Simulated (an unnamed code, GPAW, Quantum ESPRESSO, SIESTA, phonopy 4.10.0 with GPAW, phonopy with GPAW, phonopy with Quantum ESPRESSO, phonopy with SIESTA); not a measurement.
# SnTe2 (Fm-3m): zone-centre modes from displaced atoms, part 3 of 3

Aim: the zone-centre modes of SnTe2 (Fm-3m) from the forces on displaced atoms, in more than one program.

Quantum ESPRESSO 7.5; DFT LDA, plane waves, GBRV ultrasoft pseudopotentials (first level; the others are named where they enter).

So far, highest optical zone-centre mode (no LO-TO term) (cm⁻¹): step 5 (from forces to phonons, Quantum ESPRESSO LDA (own cell)) 89.5; step 7 (from forces to phonons, GPAW LDA) 85.9; step 10 (from forces to phonons, SIESTA LDA DZP) 104.

The structure was built from a prototype and need not be the compound's stable phase.

### Step 12. Displaced cells, GPAW LDA dzp

Atomic orbitals (dzp) on a grid make a smaller and less complete basis than plane waves.

This step: DFT LDA, scalar-relativistic, numerical atomic orbitals (dzp), GPAW PAW setups (GPAW 26.7.0).

forces.py reads:

```python
import os
import numpy as np
from ase.io import read, write
from gpaw import GPAW, FermiDirac
from glob import glob
from ase.parallel import parprint, world

def calculator(label):
    return GPAW(mode='lcao', basis='dzp', h=0.14, xc='LDA', kpts={'size': (10, 10, 10), 'gamma': True},
                occupations=FermiDirac(0.1), convergence={'density': 1e-7}, maxiter=200, txt=label + '.txt')

forces = []
for name in sorted(glob('POSCAR-*')):
    atoms = read(name, format='vasp')
    atoms.calc = calculator(name.replace('POSCAR', 'disp'))
    forces.append(atoms.get_forces())
    parprint(name, 'energy', round(atoms.get_potential_energy(), 6), 'eV  largest force', round(float(abs(forces[-1]).max()), 5), 'eV/A', flush=True)
if world.rank == 0:
    np.save('forces.npy', np.array(forces))
```

POSCAR reads:

```
Sn Te
 1.0000000000000000
     0.0000000000000000    3.6112687999999995    3.6112687999999999
     3.6112687999999999    0.0000000000000000    3.6112687999999999
     3.6112687999999999    3.6112687999999995    0.0000000000000000
 Sn  Te 
   1   2
Direct
  0.0000000000000000  0.0000000000000000  0.0000000000000000
  0.2500000000000000  0.2500000000000000  0.2500000000000000
  0.7500000000000002  0.7499999999999999  0.7500000000000001
```

displace.py reads:

```python
import phonopy
from phonopy.interface.calculator import read_crystal_structure, write_supercells_with_displacements

cell, info = read_crystal_structure('POSCAR', interface_mode='vasp')
ph = phonopy.Phonopy(cell, supercell_matrix=[1, 1, 1], primitive_matrix='P')
ph.generate_displacements(distance=0.01)
write_supercells_with_displacements('vasp', ph.supercell, ph.supercells_with_displacements)
ph.save('phonopy_disp.yaml')
print(len(ph.supercells_with_displacements), 'displaced supercells of', len(ph.supercell), 'atoms')
```

The run is started by

```
> python displace.py
> mpirun -n 4 gpaw python forces.py
```

The log of the run:

```text
POSCAR-001 energy -11.079122 eV  largest force 0.01435 eV/A
POSCAR-002 energy -11.079113 eV  largest force 0.01405 eV/A
```

Worked out from the results:

```yaml
net_force_left_over_by_displaced_cell: 0.00456, 0.00367 eV/Å
```

The largest force component is 0.014 eV/Å. The forces don't sum to zero: up to 0.0046 eV/Å is left over, a ripple of the grid that the frequencies inherit.

### Step 13. From forces to phonons, GPAW LDA dzp

phonons.py reads:

```python
import numpy as np
import phonopy

ph = phonopy.load('phonopy_disp.yaml', produce_fc=False, is_nac=False)
f = np.load('forces.npy')
ph.forces = f - f.mean(axis=1, keepdims=True)
ph.produce_force_constants()
ph.symmetrize_force_constants()
ph.run_qpoints([[0, 0, 0]])
print('THz', np.round(ph.qpoints.frequencies[0], 3))
ph.set_irreps([0, 0, 0], degeneracy_tolerance=0.05)
ph.show_irreps()
```

The run is started by

```
> python phonons.py
```

The log of the run:

```text
THz [-0.     0.     0.     2.459  2.459  2.459  2.618  2.618  2.618]

-------------------------------
  Irreducible representations
-------------------------------
q-point: [0. 0. 0.]
Point group: m-3m
Point group at q-point: m-3m

Original rotation matrices:

     1         2         3         4         5         6
 --------  --------  --------  --------  --------  --------
  1  0  0  -1  0  0   1  1  1  -1 -1 -1   0  1  0   0 -1  0
  0  1  0   0 -1  0   0  0 -1   0  0  1   1  0  0  -1  0  0
  0  0  1   0  0 -1  -1  0  0   1  0  0  -1 -1 -1   1  1  1

     7         8         9        10        11        12
 --------  --------  --------  --------  --------  --------
[...]
13        14        15        16        17        18
 --------  --------  --------  --------  --------  --------
[...]
37        38        39        40        41        42
[...]
43        44        45        46        47        48
[...]
Transformation matrix:

 0.000  0.500  0.500
 0.500  0.000  0.500
 0.500  0.500  0.000

[...]
C4        S4       C4^2       sgh       C2        sgd
[...]
C4^2       sgh       C2        sgd       C3        S6
[...]
C2        sgd       C3        S6        C4        S4
[...]
C3        S6        C2        sgd       C3        S6
[...]
C4        S4        C3        S6        C4        S4
[...]
C3        S6        C2        sgd       C3        S6
 --------  --------  --------  --------  --------  --------
[...]
C2        sgd       C3        S6        C4        S4
 --------  --------  --------  --------  --------  --------
[...]
0  0 -1   0  0  1   0  0 -1   0  0  1   0  0 -1   0  0  1
  0 -1  0   0  1  0  -1  0  0   1  0  0   0  1  0   0 -1  0

Character table:

  1 (  -0.000): T1u
    ( 3,   0.0) ( 3, 180.0) ( 1,   0.0) ( 1, 180.0) ( 1, 180.0) ( 1,   0.0)
    ( 1,   0.0) ( 1, 180.0) ( 1, 180.0) ( 1,   0.0) ( 1, 180.0) ( 1,   0.0)
    ( 1, 180.0) ( 1,   0.0) ( 1, 180.0) ( 1,   0.0) ( 0,   0.0) ( 0,   0.0)
[...]
4 (   2.459): T2g
[...]
7 (   2.618): T1u
[...]
( 0,   0.0) ( 0,   0.0) ( 1, 180.0) ( 1,   0.0) ( 0,   0.0) ( 0,   0.0)
    ( 1, 180.0) ( 1,   0.0) ( 0,   0.0) ( 0,   0.0) ( 1,   0.0) ( 1, 180.0)
```

Numbers from this step:

| Property | Result |
| --- | --- |
| highest optical zone-centre mode (no LO-TO term) | 87.34 cm⁻¹ |
| lowest optical zone-centre mode | 82.02 cm⁻¹ |

No LO-TO term; unit eigenvectors of the mass-weighted matrix. The modes at Γ (shares of kinetic energy by element, %):

```csv
mode,frequency (cm⁻¹),symmetry,Sn %,Te %
1,0.0,T1u,32,68
2,0.0,T1u,32,68
3,0.0,T1u,32,68
4,82.0,T2g,0,100
5,82.0,T2g,0,100
6,82.0,T2g,0,100
7,87.3,T1u,68,32
8,87.3,T1u,68,32
9,87.3,T1u,68,32
```

The highest optical mode goes from 89.5 cm⁻¹ in the first level to 87.3 cm⁻¹ in the same cell.

### Step 14. Side by side: Quantum ESPRESSO LDA GBRV ultrasoft 40 (own cell) and GPAW LDA dzp

Modes are paired by rank here, not by symmetry.

Worked out from the results:

```yaml
root_mean_square_difference: 2.3 cm⁻¹
largest_difference: 2.42 cm⁻¹
```

Mode numbers are those of the first run; the acoustic modes at Γ are left out. Frequencies side by side, by row:

| q (reciprocal lattice) | mode | Quantum ESPRESSO LDA GBRV ultrasoft 40 (own cell) (cm⁻¹) | GPAW LDA dzp (cm⁻¹) |
| --- | --- | --- | --- |
| 0 0 0 | 4 | 79.6 | 82.02 |
| 0 0 0 | 5 | 79.6 | 82.02 |
| 0 0 0 | 6 | 79.6 | 82.02 |
| 0 0 0 | 7 | 89.51 | 87.34 |
| 0 0 0 | 8 | 89.51 | 87.34 |
| 0 0 0 | 9 | 89.51 | 87.34 |

The largest difference on the solved modes is 2.4 cm⁻¹, 2.7 % of the first level's highest frequency.

### Step 15. All levels side by side

Results are set side by side.

Optical modes at the zone centre, no LO-TO term. Levels:

```csv
level,volume (Å³/atom),highest (cm⁻¹),median (cm⁻¹),lowest optical (cm⁻¹),imaginary modes
Quantum ESPRESSO LDA GBRV ultrasoft 40 (own cell),31.4,89.5,84.6,79.6,0
GPAW LDA 500,31.4,85.9,81.4,76.9,0
SIESTA LDA DZP,31.4,103.8,100.1,96.3,0
GPAW LDA dzp,31.4,87.3,84.7,82,0
```

The highest mode spans 85.9 to 103.8 cm⁻¹ over the rows.

### Step 16. Results

| Property | Result |
| --- | --- |
| space group after relaxation | Fm-3m |
| highest and lowest optical mode, Quantum ESPRESSO LDA GBRV ultrasoft 40 (own cell) | 90 and 80 cm⁻¹ |
| highest and lowest optical mode, GPAW LDA 500 | 86 and 77 cm⁻¹ |
| highest and lowest optical mode, SIESTA LDA DZP | 104 and 96 cm⁻¹ |
| highest and lowest optical mode, GPAW LDA dzp | 87 and 82 cm⁻¹ |
| highest optical zone-centre mode (no LO-TO term) (first level) | 89.5 cm⁻¹ |

What this shows: With Quantum ESPRESSO LDA the optical modes of SnTe2 at the zone centre run from 80 to 90 cm⁻¹, so it is stable at Γ. In the first level's cell, GPAW LDA dzp misses Quantum ESPRESSO LDA GBRV ultrasoft 40 by 2.6 %, and SIESTA LDA DZP, the farthest, misses it by 17 % of its highest frequency (root mean square). Of the further levels GPAW LDA 500 and GPAW LDA dzp stand closest, 4.2 % apart by the same measure. The forces of GPAW LDA dzp don't sum to zero, a ripple of the grid, which takes part in the differences above. Where modes are paired by rank, a crossing of modes can hide larger changes than these shares show. No row of the table has an imaginary mode at the zone centre; other wavevectors were not solved. These are harmonic frequencies at zero temperature: anharmonic shifts and linewidths and thermal expansion are left out. Spin-orbit coupling is left out, which can matter for the heavy elements here. The functional closes or nearly closes the gap here, so the crystal was run with smearing as for a metal, whatever it is in nature. The unnamed code's run uses PAW files made for PBE under another functional. The structure is a hypothetical one, built on a prototype. The electrons are smeared by 0.1 eV in the forces, which acts like an electron temperature; in a metal or semimetal, modes can move by several per cent with it and with the k mesh.

[Host names and launcher messages were left out of these logs when they were recorded.]

[Logs are printed without paths, hosts, clocks, repeated set-up lines and the standing remarks that a program may print on its own settings, such as how far it seeks lower states.]

[Hosts, paths, dates, database ids (printed as entryN), source tags and the programs' standing remarks are cut or masked in the printed files.]
